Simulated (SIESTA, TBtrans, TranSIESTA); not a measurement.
# Green-function transport: In chain with one C atom in line, part 2 of 3

A study of how the conductance of In chain with one C atom in line changes with the level of theory. The current runs along the third cell vector; the first and last atoms are layers of the leads.

SIESTA 5.4.2, TranSIESTA 5.4.2 and TBtrans 5.4.2; PBE, numerical atomic orbitals (DZP), PseudoDojo norm-conserving files converted to PSML; other levels are named step by step (the session's first sound run).

So far. Step 2 (Bulk run of the lead): SIESTA lists orbital radii in bohr. The longest on the lead's atoms, 8.35 bohr, is 4.42 Å, so two such orbitals overlap up to 8.83 Å; the nearest atoms of layers two apart are 11.80 Å apart. The projectors of the pseudopotentials let the Hamiltonian reach a little farther than the overlap. Step 3 (Self-consistent junction, 0 V, case PBE, DZP): The open region is not held to a fixed charge; it ends 0.0082 electron over neutrality, which is small.

**4. T(E) at 0 V, case PBE, DZP**

This step: PBE, numerical atomic orbitals (DZP), PseudoDojo norm-conserving files converted to PSML; open system by non-equilibrium Green functions (TBtrans 5.4.2).

T(E) comes from the Green function of the saved Hamiltonian with both leads attached, energy by energy.

File TBT.fdf:

```
TS.Voltage 0 eV
%block TBT.k
  1 0 0 0.0
  0 1 0 0.0
  0 0 1 0.0
%endblock TBT.k
%block TBT.Contour.line
  from -2.0125 eV to 2.0125 eV
  delta 0.025 eV
  method mid-rule
%endblock TBT.Contour.line
TBT.T.Bulk true
TBT.DOS.Gf true
TBT.T.Eig 3
TBT.Elecs.Eta 0.0001 eV
TBT.DOS.A true
TBT.Current.Orb true
%include DEV.fdf
```

Command:

```sh
$ OMP_NUM_THREADS=1 mpirun -n 2 tbtrans TBT.fdf > dzp.tbt0.out
```

Log:

```text
[set-up: chosen lines alone; mixer, timer, moment and ruler lines and repeats of a warning are left out throughout]
                           *  WELCOME TO TBtrans  *
reinit: Reading from file TBT.fdf
reinit: System Label: DEV
tbt: Number of transport k-points = 1
tbt: Electronic temperature (reference)             =  300.0000 K
tbt: No applied bias
tbt:           >> Electrodes <<
tbt: >> Left
tbt:   Chemical shift                               =    0.000000 eV
tbt:   Electronic temperature                       =  300.000000 K
tbt:   Electrode self-energy imaginary Eta          =  0.1000E-03 eV
tbt: >> Right
tbt:   Chemical shift                               =    0.000000 eV
tbt:   Electronic temperature                       =  300.000000 K
tbt:   Electrode self-energy imaginary Eta          =  0.1000E-03 eV
ts:              >> TBtrans contour <<
 Left principal cell is perfect!
 Right principal cell is perfect!
Region (5): [A]-device
  [ 4 -- 8 ]
  [ 1 -- 3 ]
  [ 4 -- 5 ]
  [ 9 -- 11 ]
  [ 7 -- 8 ]
Region (2): [TRI] device region
tbt: [memory] sum of electrode and sparse: 837.082 kB
tbt: Estimated file size of DEV.TBT.nc: 4.174 MB
[...]
Currents (ensure entire Fermi function window):
Left -> Right, V [V] / I [A]:  0.00000     V /  0.00000     A
Left -> Right, V [V] / P [W]:  0.00000     V /  0.00000     W
```

Run time: 2.1 s. Hardware: 2 MPI ranks of Arm Neoverse V2, shared host; peak memory 0.18 GiB.

Numbers from this step:

```yaml
transmission_at_the_fermi_level: 1.294
open_channels_of_the_lead: 2.998
conductance: 1.271 G₀
thermopower: -6.271 μV/K
```

One spin; set to 0 where a lead has no channel. Transmission against energy, zero at the Fermi level:

| energy (eV) | transmission |
| --- | --- |
| -2.000 | 0.233 |
| -1.900 | 0 |
| -1.800 | 0 |
| -1.700 | 0 |
| -1.600 | 0 |
| -1.500 | 0 |
| -1.400 | 0 |
| -1.300 | 0 |
| -1.200 | 0.585 |
| -1.100 | 0.634 |
| -1.000 | 0.643 |
| -0.900 | 0.642 |
| -0.800 | 0.638 |
| -0.700 | 0.633 |
| -0.600 | 0.628 |
| -0.500 | 0.622 |
| -0.400 | 0.617 |
| -0.300 | 0.611 |
| -0.200 | 0.606 |
| -0.100 | 1.08 |
| 0.000 | 1.29 |
| 0.050 | 1.31 |
| 0.100 | 1.30 |
| 0.200 | 1.26 |
| 0.300 | 1.22 |
| 0.400 | 1.17 |
| 0.500 | 1.14 |
| 0.600 | 1.12 |
| 0.700 | 1.10 |
| 0.800 | 1.09 |
| 0.900 | 1.09 |
| 1.000 | 1.10 |
| 1.100 | 1.11 |
| 1.200 | 1.13 |
| 1.300 | 1.16 |
| 1.400 | 1.20 |
| 1.500 | 1.24 |
| 1.600 | 1.28 |
| 1.700 | 1.34 |
| 1.800 | 1.40 |
| 1.900 | 1.47 |
| 2.000 | 1.55 |

Mulliken DOS an atom, one spin over height of the atomic layer and energy from the Fermi level.

log10 of the mean of each cell in states/eV. Values, 12 rows by 5 columns:
```
-0.5 -0.4 -0.9 -0.4 -0.5
-0.4 -0.5 -0.9 -0.5 -0.4
-0.3 -0.5 -0.8 -0.5 -0.3
-0.1 -0.6 -0.8 -0.6 -0.1
-0.1 -0.6 -0.7 -0.6 -0.1
 0.0 -0.5 -0.5 -0.5  0.0
-0.4 -0.8 -0.8 -0.8 -0.4
-1.1 -1.0 -1.1 -1.0 -1.1
-1.1 -1.1 -1.2 -1.1 -1.1
-1.0 -1.0 -1.0 -1.0 -1.0
-3.7 -3.8 -3.8 -3.8 -3.7
-1.8 -1.8 -2.2 -1.8 -1.8
```
Columns: height of the atomic layer (Å) from 10.3 to 20.3 (not evenly spaced); rows upwards: energy from the Fermi level (eV) from -2 to 2.

One spin. Table of open channels of the lead by energy, zero at the Fermi level:

energy (eV), open channels of the lead and a bar:
```
   -2.000       1.00 ##########
   -1.900       0.00 
   -1.800       0.00 
   -1.700       0.00 
   -1.600       0.00 
   -1.500       0.00 
   -1.400       0.00 
   -1.300       0.00 
   -1.200       1.00 ##########
   -1.100       1.00 ##########
   -1.000       1.00 ##########
   -0.900       1.00 ##########
   -0.800       1.00 ##########
   -0.700       1.00 ##########
   -0.600       1.00 ##########
   -0.500       1.00 ##########
   -0.400       1.00 ##########
   -0.300       1.00 ##########
   -0.200       1.00 ##########
   -0.100       3.00 ##############################
    0.000       3.00 ##############################
    0.100       3.00 ##############################
    0.200       3.00 ##############################
    0.300       3.00 ##############################
    0.400       3.00 ##############################
    0.500       3.00 ##############################
    0.600       3.00 ##############################
    0.700       3.00 ##############################
    0.800       3.00 ##############################
    0.900       3.00 ##############################
    1.000       3.00 ##############################
    1.100       3.00 ##############################
    1.200       3.00 ##############################
    1.300       3.00 ##############################
    1.400       3.00 ##############################
    1.500       3.00 ##############################
    1.600       3.00 ##############################
    1.700       3.00 ##############################
    1.800       3.00 ##############################
    1.900       3.00 ##############################
    2.000       3.00 ##############################
```

The density of states, device has structure finer than the step of the table below, so its rows give means over 0.1 eV, whole bins alone (the curve runs from -2 to 2 eV). Peaks (eV: height): -1.32: 1.24, 0.05: 2.94.

One spin; device region. Table of density of states, device by energy, zero at the Fermi level; means over each step:

```csv
energy (eV),"density of states, device (states/eV)"
-1.9,0.0232
-1.8,0.0367
-1.7,9.0e-4
-1.6,3.4e-4
-1.5,3.4e-4
-1.4,0.00149
-1.3,0.507
-1.2,0.485
-1.1,0.439
-1.0,0.416
-0.9,0.401
-0.8,0.391
-0.7,0.383
-0.6,0.378
-0.5,0.464
-0.4,0.370
-0.3,0.364
-0.2,0.494
-0.1,2.44
0.0,2.91
0.1,2.92
0.2,2.84
0.3,2.74
0.4,2.63
0.5,2.52
0.6,2.41
0.7,2.30
0.8,2.20
0.9,2.11
1.0,2.02
1.1,1.94
1.2,1.86
1.3,1.79
1.4,1.72
1.5,1.67
1.6,1.62
1.7,1.58
1.8,1.55
1.9,1.54
```

Eigenchannel transmission against energy, zero at the Fermi level:

| energy (eV) | channel 1 | channel 2 | channel 3 |
| --- | --- | --- | --- |
| -2.000 | 0.233 | 1.1e-10 | 6.3e-12 |
| -1.900 | 1.3e-6 | 1.0e-10 | 6.2e-12 |
| -1.800 | 8.1e-5 | 1.0e-10 | 6.1e-12 |
| -1.700 | 4.4e-7 | 1.0e-10 | 6.0e-12 |
| -1.600 | 1.9e-7 | 1.1e-10 | 5.9e-12 |
| -1.500 | 2.1e-7 | 1.1e-10 | 5.8e-12 |
| -1.400 | 7.8e-7 | 1.1e-10 | 5.6e-12 |
| -1.300 | 6.3e-5 | 1.1e-10 | 5.4e-12 |
| -1.200 | 0.585 | 1.1e-10 | 5.0e-12 |
| -1.100 | 0.634 | 1.0e-10 | 4.6e-12 |
| -1.000 | 0.643 | 1.0e-10 | 4.0e-12 |
| -0.900 | 0.642 | 1.0e-10 | 3.2e-12 |
| -0.800 | 0.638 | 1.0e-10 | 2.3e-12 |
| -0.700 | 0.633 | 1.0e-10 | 7.5e-12 |
| -0.600 | 0.628 | 9.9e-11 | 9.6e-11 |
| -0.500 | 0.622 | 1.2e-8 | 1.2e-8 |
| -0.400 | 0.617 | 3.2e-9 | 3.2e-9 |
| -0.300 | 0.611 | 3.9e-9 | 3.9e-9 |
| -0.200 | 0.606 | 4.0e-8 | 4.0e-8 |
| -0.100 | 0.601 | 0.238 | 0.238 |
| 0.000 | 0.596 | 0.349 | 0.349 |
| 0.100 | 0.592 | 0.357 | 0.357 |
| 0.200 | 0.587 | 0.339 | 0.339 |
| 0.300 | 0.583 | 0.317 | 0.317 |
| 0.400 | 0.579 | 0.297 | 0.297 |
| 0.500 | 0.576 | 0.282 | 0.282 |
| 0.600 | 0.572 | 0.272 | 0.272 |
| 0.700 | 0.568 | 0.266 | 0.266 |
| 0.800 | 0.565 | 0.264 | 0.264 |
| 0.900 | 0.562 | 0.265 | 0.265 |
| 1.000 | 0.559 | 0.271 | 0.271 |
| 1.100 | 0.556 | 0.279 | 0.279 |
| 1.200 | 0.553 | 0.291 | 0.291 |
| 1.300 | 0.550 | 0.306 | 0.306 |
| 1.400 | 0.547 | 0.324 | 0.324 |
| 1.500 | 0.544 | 0.346 | 0.346 |
| 1.600 | 0.542 | 0.371 | 0.371 |
| 1.700 | 0.539 | 0.400 | 0.400 |
| 1.800 | 0.537 | 0.433 | 0.433 |
| 1.900 | 0.534 | 0.469 | 0.469 |
| 2.000 | 0.532 | 0.509 | 0.509 |

The conductance is 1.27 G0. The largest eigenchannels at the Fermi level pass 0.60, 0.35 and 0.35. By hand: With G0 = 2e²/h = 77.48 µS, G = 1.27 × 77.48 µS = 98.5 µS, a resistance of 10.2 kΩ. The shot noise follows from the channels: F = ΣT(1 − T)/ΣT = 0.695 / 1.29 = 0.54.

**5. The junction at zero bias, case basis SZ**

This step: PBE, numerical atomic orbitals (SZ), PseudoDojo norm-conserving files converted to PSML; open system by non-equilibrium Green functions (TranSIESTA 5.4.2).

Changed here: basis SZ. A smaller basis is cheaper as a rule and a larger one more complete; the conductance shows what that is worth. The electrode was run again at this level first.

File DEV.fdf:

```
SystemLabel DEV
NumberOfAtoms 11
NumberOfSpecies 2
%block ChemicalSpeciesLabel
  1 49 In
  2 6 C
%endblock ChemicalSpeciesLabel
LatticeConstant 1.0 Ang
%block LatticeVectors
  9.000000 0.000000 0.000000
  0.000000 9.000000 0.000000
  0.000000 0.000000 30.641400
%endblock LatticeVectors
AtomicCoordinatesFormat Ang
%block AtomicCoordinatesAndAtomicSpecies
  4.500000 4.500000 1.475000 1
  4.500000 4.500000 4.425000 1
  4.500000 4.500000 7.375000 1
  4.500000 4.500000 10.325000 1
  4.500000 4.500000 13.275000 1
  4.500000 4.500000 15.320700 2
  4.500000 4.500000 17.366400 1
  4.500000 4.500000 20.316400 1
  4.500000 4.500000 23.266400 1
  4.500000 4.500000 26.216400 1
  4.500000 4.500000 29.166400 1
%endblock AtomicCoordinatesAndAtomicSpecies
XC.Functional GGA
XC.Authors PBE
PAO.BasisSize SZ
PAO.EnergyShift 0.01 Ry
PAO.SplitNorm 0.15
Mesh.Cutoff 250 Ry
ElectronicTemperature 300 K
Spin non-polarized
MaxSCFIterations 200
SCF.MustConverge true
SCF.DM.Tolerance 0.002
SCF.H.Tolerance 0.03 eV
TS.SCF.DM.Tolerance 0.0001
TS.SCF.H.Tolerance 2.205e-04 Ry
SCF.Mixer.Method Pulay
SCF.Mixer.Weight 0.1
SCF.Mixer.History 10
WriteMullikenPop 1
%block kgrid.MonkhorstPack
  1 0 0 0.0
  0 1 0 0.0
  0 0 5 0.0
%endblock kgrid.MonkhorstPack
%block TS.Elecs
  Left
  Right
%endblock TS.Elecs
%block TS.Elec.Left
  HS ELEC.TSHS
  chemical-potential Left
  semi-inf-direction -A3
  electrode-position 1
  bulk true
  Eta 0.0001 eV
  Out-of-core true
  tbt.Out-of-core false
%endblock TS.Elec.Left
%block TS.Elec.Right
  HS ELEC.TSHS
  chemical-potential Right
  semi-inf-direction +A3
  electrode-position end -1
  bulk true
  Eta 0.0001 eV
  Out-of-core true
  tbt.Out-of-core false
%endblock TS.Elec.Right
%block TS.ChemPots
  Left
  Right
%endblock TS.ChemPots
%block TS.ChemPot.Left
  mu V/2
  contour.eq
    begin
      C-Left
      T-Left
    end
%endblock TS.ChemPot.Left
%block TS.Contour.C-Left
  part circle
  from -40.0 eV + V/2 to -10 kT + V/2
  points 25
  method g-legendre
%endblock TS.Contour.C-Left
%block TS.Contour.T-Left
  part tail
  from prev to inf
  points 10
  method g-fermi
%endblock TS.Contour.T-Left
%block TS.ChemPot.Right
  mu -V/2
  contour.eq
    begin
      C-Right
      T-Right
    end
%endblock TS.ChemPot.Right
%block TS.Contour.C-Right
  part circle
  from -40.0 eV - V/2 to -10 kT - V/2
  points 25
  method g-legendre
%endblock TS.Contour.C-Right
%block TS.Contour.T-Right
  part tail
  from prev to inf
  points 10
  method g-fermi
%endblock TS.Contour.T-Right
TS.Elecs.Neglect.Principal true
TS.Contours.Eq.Pole 2.5 eV
%block TS.Contours.nEq
  neq
%endblock TS.Contours.nEq
%block TS.Contour.nEq.neq
  part line
  from -|V|/2 - 5 kT to |V|/2 + 5 kT
  delta 0.02 eV
  method mid-rule
%endblock TS.Contour.nEq.neq
SaveElectrostaticPotential true
DM.UseSaveDM true
SolutionMethod transiesta
TS.Voltage 0 eV
TS.SCF.dQ.Converge false
TS.Contours.nEq.Eta 0.005 eV
```

Command:

```sh
$ OMP_NUM_THREADS=1 mpirun -n 2 siesta DEV.fdf > sz.scf0.out
```

Log:

```text
[...]
initatomlists: Number of atoms, orbitals, and projectors:     11    94   188
siesta: k-grid: Number of k-points = 3
ts: Voltage                                         =    0.0000 Volts
Attempting to read DM, EDM from TSDE file... Failed...
Attempting to read DM from file... Failed...
InitMesh: MESH = 90 x 90 x 300 = 2430000
[...]
iscf     Eharris(eV)        E_KS(eV)     FreeEng(eV)     dDmax    Ef(eV) dHmax(eV)
[...]
ts-scf:    9   -22698.037267   -22698.099252   -22698.099252  0.002714 -3.241166  0.014823
[...]
ts-q:    55.356    38.348     0.639    38.348     0.639 -0.377E-02
ts-scf:   12   -22698.111550   -22698.109949   -22698.109949  0.000074 -3.241166  0.000512
[...]
SCF Convergence by DM+H criterion
max |DM_out - DM_in|         :     0.0000736560
max |H_out - H_in|      (eV) :     0.0005115346
     Q(TS) - Q(dev)          :    -0.0037651254
SCF cycle converged after 12 iterations
Total charge                  [Q]  :    133.99623
Excess charge                [dQ]  : -3.76513E-03
siesta:         Total =  -18211.090985
siesta:         Fermi =      -3.241166
dhscf: Vacuum level (max, mean) =    0.684011    0.096391 eV
Job completed
```

Elapsed: 34 s, on 2 MPI ranks; peak memory 0.66 GiB.

The open region is not held to a fixed charge; it ends 0.0038 electron under neutrality, which is small.

**6. T(E) at 0 V, case basis SZ**

This step: PBE, numerical atomic orbitals (SZ), PseudoDojo norm-conserving files converted to PSML; open system by non-equilibrium Green functions (TBtrans 5.4.2).

TBT.fdf is that of step 4.

Command:

```sh
$ OMP_NUM_THREADS=1 mpirun -n 2 tbtrans TBT.fdf > sz.tbt0.out
```

Log:

```text
[set-up: chosen lines alone; mixer, timer, moment and ruler lines and repeats of a warning are left out throughout]
                           *  WELCOME TO TBtrans  *
reinit: Reading from file TBT.fdf
reinit: System Label: DEV
tbt: Number of transport k-points = 1
tbt: Electronic temperature (reference)             =  300.0000 K
tbt: No applied bias
tbt:           >> Electrodes <<
tbt: >> Left
tbt:   Chemical shift                               =    0.000000 eV
tbt:   Electronic temperature                       =  300.000000 K
[...]
tbt:   Electronic temperature                       =  300.000000 K
tbt:   Electrode self-energy imaginary Eta          =  0.1000E-03 eV
ts:              >> TBtrans contour <<
 Left principal cell is perfect!
 Right principal cell is perfect!
Region (5): [A]-device
  [ 4 -- 8 ]
  [ 1 -- 3 ]
  [ 4 -- 5 ]
  [ 9 -- 11 ]
  [ 7 -- 8 ]
Region (2): [TRI] device region
tbt: [memory] sum of electrode and sparse: 195.039 kB
tbt: Estimated file size of DEV.TBT.nc: 936.703 kB
[...]
Currents (ensure entire Fermi function window):
Left -> Right, V [V] / I [A]:  0.00000     V /  0.00000     A
Left -> Right, V [V] / P [W]:  0.00000     V /  0.00000     W
```

Wall time 0.9 s (2 MPI ranks); peak memory 0.19 GiB.

One spin; set to 0 where a lead has no channel. The transmission by energy, zero at the Fermi level:

| energy (eV) | transmission |
| --- | --- |
| -2.000 | 0.518 |
| -1.800 | 0.385 |
| -1.600 | 0 |
| -1.400 | 0 |
| -1.200 | 0.190 |
| -1.000 | 0.567 |
| -0.800 | 0.583 |
| -0.600 | 0.581 |
| -0.400 | 0.578 |
| -0.200 | 0.574 |
| 0.000 | 1.36 |
| 0.050 | 1.37 |
| 0.200 | 1.32 |
| 0.400 | 1.24 |
| 0.600 | 1.19 |
| 0.800 | 1.18 |
| 1.000 | 1.20 |
| 1.200 | 1.25 |
| 1.400 | 1.33 |
| 1.600 | 1.43 |
| 1.800 | 1.56 |
| 2.000 | 1.72 |

The conductance is 1.35 G0, 5.8 % over that of the case PBE, DZP. The largest eigenchannels at the Fermi level pass 0.57, 0.40 and 0.40.

**7. Self-consistent junction, 0 V, case basis DZ**

This step: PBE, numerical atomic orbitals (DZ), PseudoDojo norm-conserving files converted to PSML; open system by non-equilibrium Green functions (TranSIESTA 5.4.2).

Changed here: basis DZ. A smaller basis is cheaper as a rule and a larger one more complete; the conductance shows what that is worth. The electrode was run again at this level first.

Changes to DEV.fdf since step 5:

```diff
@@ -29,3 +29,3 @@
 XC.Authors PBE
-PAO.BasisSize SZ
+PAO.BasisSize DZ
 PAO.EnergyShift 0.01 Ry
```

Command:

```sh
$ OMP_NUM_THREADS=1 mpirun -n 2 siesta DEV.fdf > dz.scf0.out
```

Log:

```text
[...]
initatomlists: Number of atoms, orbitals, and projectors:     11   138   188
siesta: k-grid: Number of k-points = 3
ts: Voltage                                         =    0.0000 Volts
Attempting to read DM, EDM from TSDE file... Failed...
Attempting to read DM from file... Failed...
InitMesh: MESH = 90 x 90 x 300 = 2430000
[...]
iscf     Eharris(eV)        E_KS(eV)     FreeEng(eV)     dDmax    Ef(eV) dHmax(eV)
[...]
ts-scf:   10   -22695.476810   -22695.423611   -22695.423611  0.001725 -3.139001  0.025558
[...]
ts-q:    55.319    38.310     0.671    38.310     0.671  0.453E-02
ts-scf:   13   -22695.425260   -22695.426343   -22695.426343  0.000072 -3.139001  0.000104
[...]
SCF Convergence by DM+H criterion
max |DM_out - DM_in|         :     0.0000720635
max |H_out - H_in|      (eV) :     0.0001036343
     Q(TS) - Q(dev)          :     0.0045325732
SCF cycle converged after 13 iterations
Total charge                  [Q]  :    134.00453
Excess charge                [dQ]  :  4.53257E-03
siesta:         Total =  -18213.162415
siesta:         Fermi =      -3.139001
dhscf: Vacuum level (max, mean) =    0.671850    0.064222 eV
Job completed
```

The job ended after 36 s (2 MPI ranks; peak memory 0.69 GiB).

The open region is not held to a fixed charge; it ends 0.0045 electron over neutrality, which is small.

**8. Transmission at zero bias, case basis DZ**

This step: PBE, numerical atomic orbitals (DZ), PseudoDojo norm-conserving files converted to PSML; open system by non-equilibrium Green functions (TBtrans 5.4.2).

TBT.fdf is that of step 6.

Command:

```sh
$ OMP_NUM_THREADS=1 mpirun -n 2 tbtrans TBT.fdf > dz.tbt0.out
```

Log:

```text
[set-up: chosen lines alone; mixer, timer, moment and ruler lines and repeats of a warning are left out throughout]
                           *  WELCOME TO TBtrans  *
reinit: Reading from file TBT.fdf
reinit: System Label: DEV
tbt: Number of transport k-points = 1
tbt: Electronic temperature (reference)             =  300.0000 K
tbt: No applied bias
tbt:           >> Electrodes <<
tbt: >> Left
tbt:   Chemical shift                               =    0.000000 eV
tbt:   Electronic temperature                       =  300.000000 K
[...]
tbt:   Chemical shift                               =    0.000000 eV
tbt:   Electronic temperature                       =  300.000000 K
tbt:   Electrode self-energy imaginary Eta          =  0.1000E-03 eV
ts:              >> TBtrans contour <<
 Left principal cell is perfect!
 Right principal cell is perfect!
Region (5): [A]-device
  [ 4 -- 8 ]
  [ 1 -- 3 ]
  [ 4 -- 5 ]
  [ 9 -- 11 ]
  [ 7 -- 8 ]
Region (2): [TRI] device region
tbt: [memory] sum of electrode and sparse: 419.758 kB
tbt: Estimated file size of DEV.TBT.nc: 2.008 MB
[...]
Currents (ensure entire Fermi function window):
Left -> Right, V [V] / I [A]:  0.00000     V /  0.00000     A
Left -> Right, V [V] / P [W]:  0.00000     V /  0.00000     W
```

It took 1.3 s on 2 MPI ranks; peak memory 0.19 GiB.

One spin; set to 0 where a lead has no channel. The transmission by energy, zero at the Fermi level:

energy (eV), transmission and a bar:
```
   -2.000       0.56 ##########
   -1.900       0.53 ##########
   -1.800       0.46 ########
   -1.700       0.29 #####
   -1.600       0.00 
   -1.500       0.00 
   -1.400       0.00 
   -1.300       0.00 
   -1.200       0.39 #######
   -1.100       0.59 ###########
   -1.000       0.61 ###########
   -0.900       0.62 ###########
   -0.800       0.61 ###########
   -0.700       0.61 ###########
   -0.600       0.61 ###########
   -0.500       0.60 ###########
   -0.400       0.60 ###########
   -0.300       0.59 ###########
   -0.200       0.59 ###########
   -0.100       1.12 ####################
    0.000       1.29 #######################
    0.075       1.31 ########################
    0.100       1.31 ########################
    0.200       1.29 #######################
    0.300       1.25 #######################
    0.400       1.22 ######################
    0.500       1.19 ######################
    0.600       1.17 #####################
    0.700       1.16 #####################
    0.800       1.16 #####################
    0.900       1.16 #####################
    1.000       1.17 #####################
    1.100       1.19 ######################
    1.200       1.22 ######################
    1.300       1.25 #######################
    1.400       1.29 #######################
    1.500       1.33 ########################
    1.600       1.38 #########################
    1.700       1.44 ##########################
    1.800       1.51 ###########################
    1.900       1.58 #############################
    2.000       1.66 ##############################
```

The conductance is 1.28 G0, within 0.5 % of that of the case PBE, DZP. The largest eigenchannels at the Fermi level pass 0.58, 0.36 and 0.36.

(Part 2 of 3 ends here.)

[Logs are printed without paths, hosts, clocks, repeated set-up lines and the standing remarks that a program may print on its own settings, such as how far it seeks lower states.]

[Hosts, paths, dates, database ids (printed as entryN), source tags and the programs' standing remarks are cut or masked in the printed files.]

[The hand estimate by Mott's formula is printed only where it lies within 25 % of the full integral.]
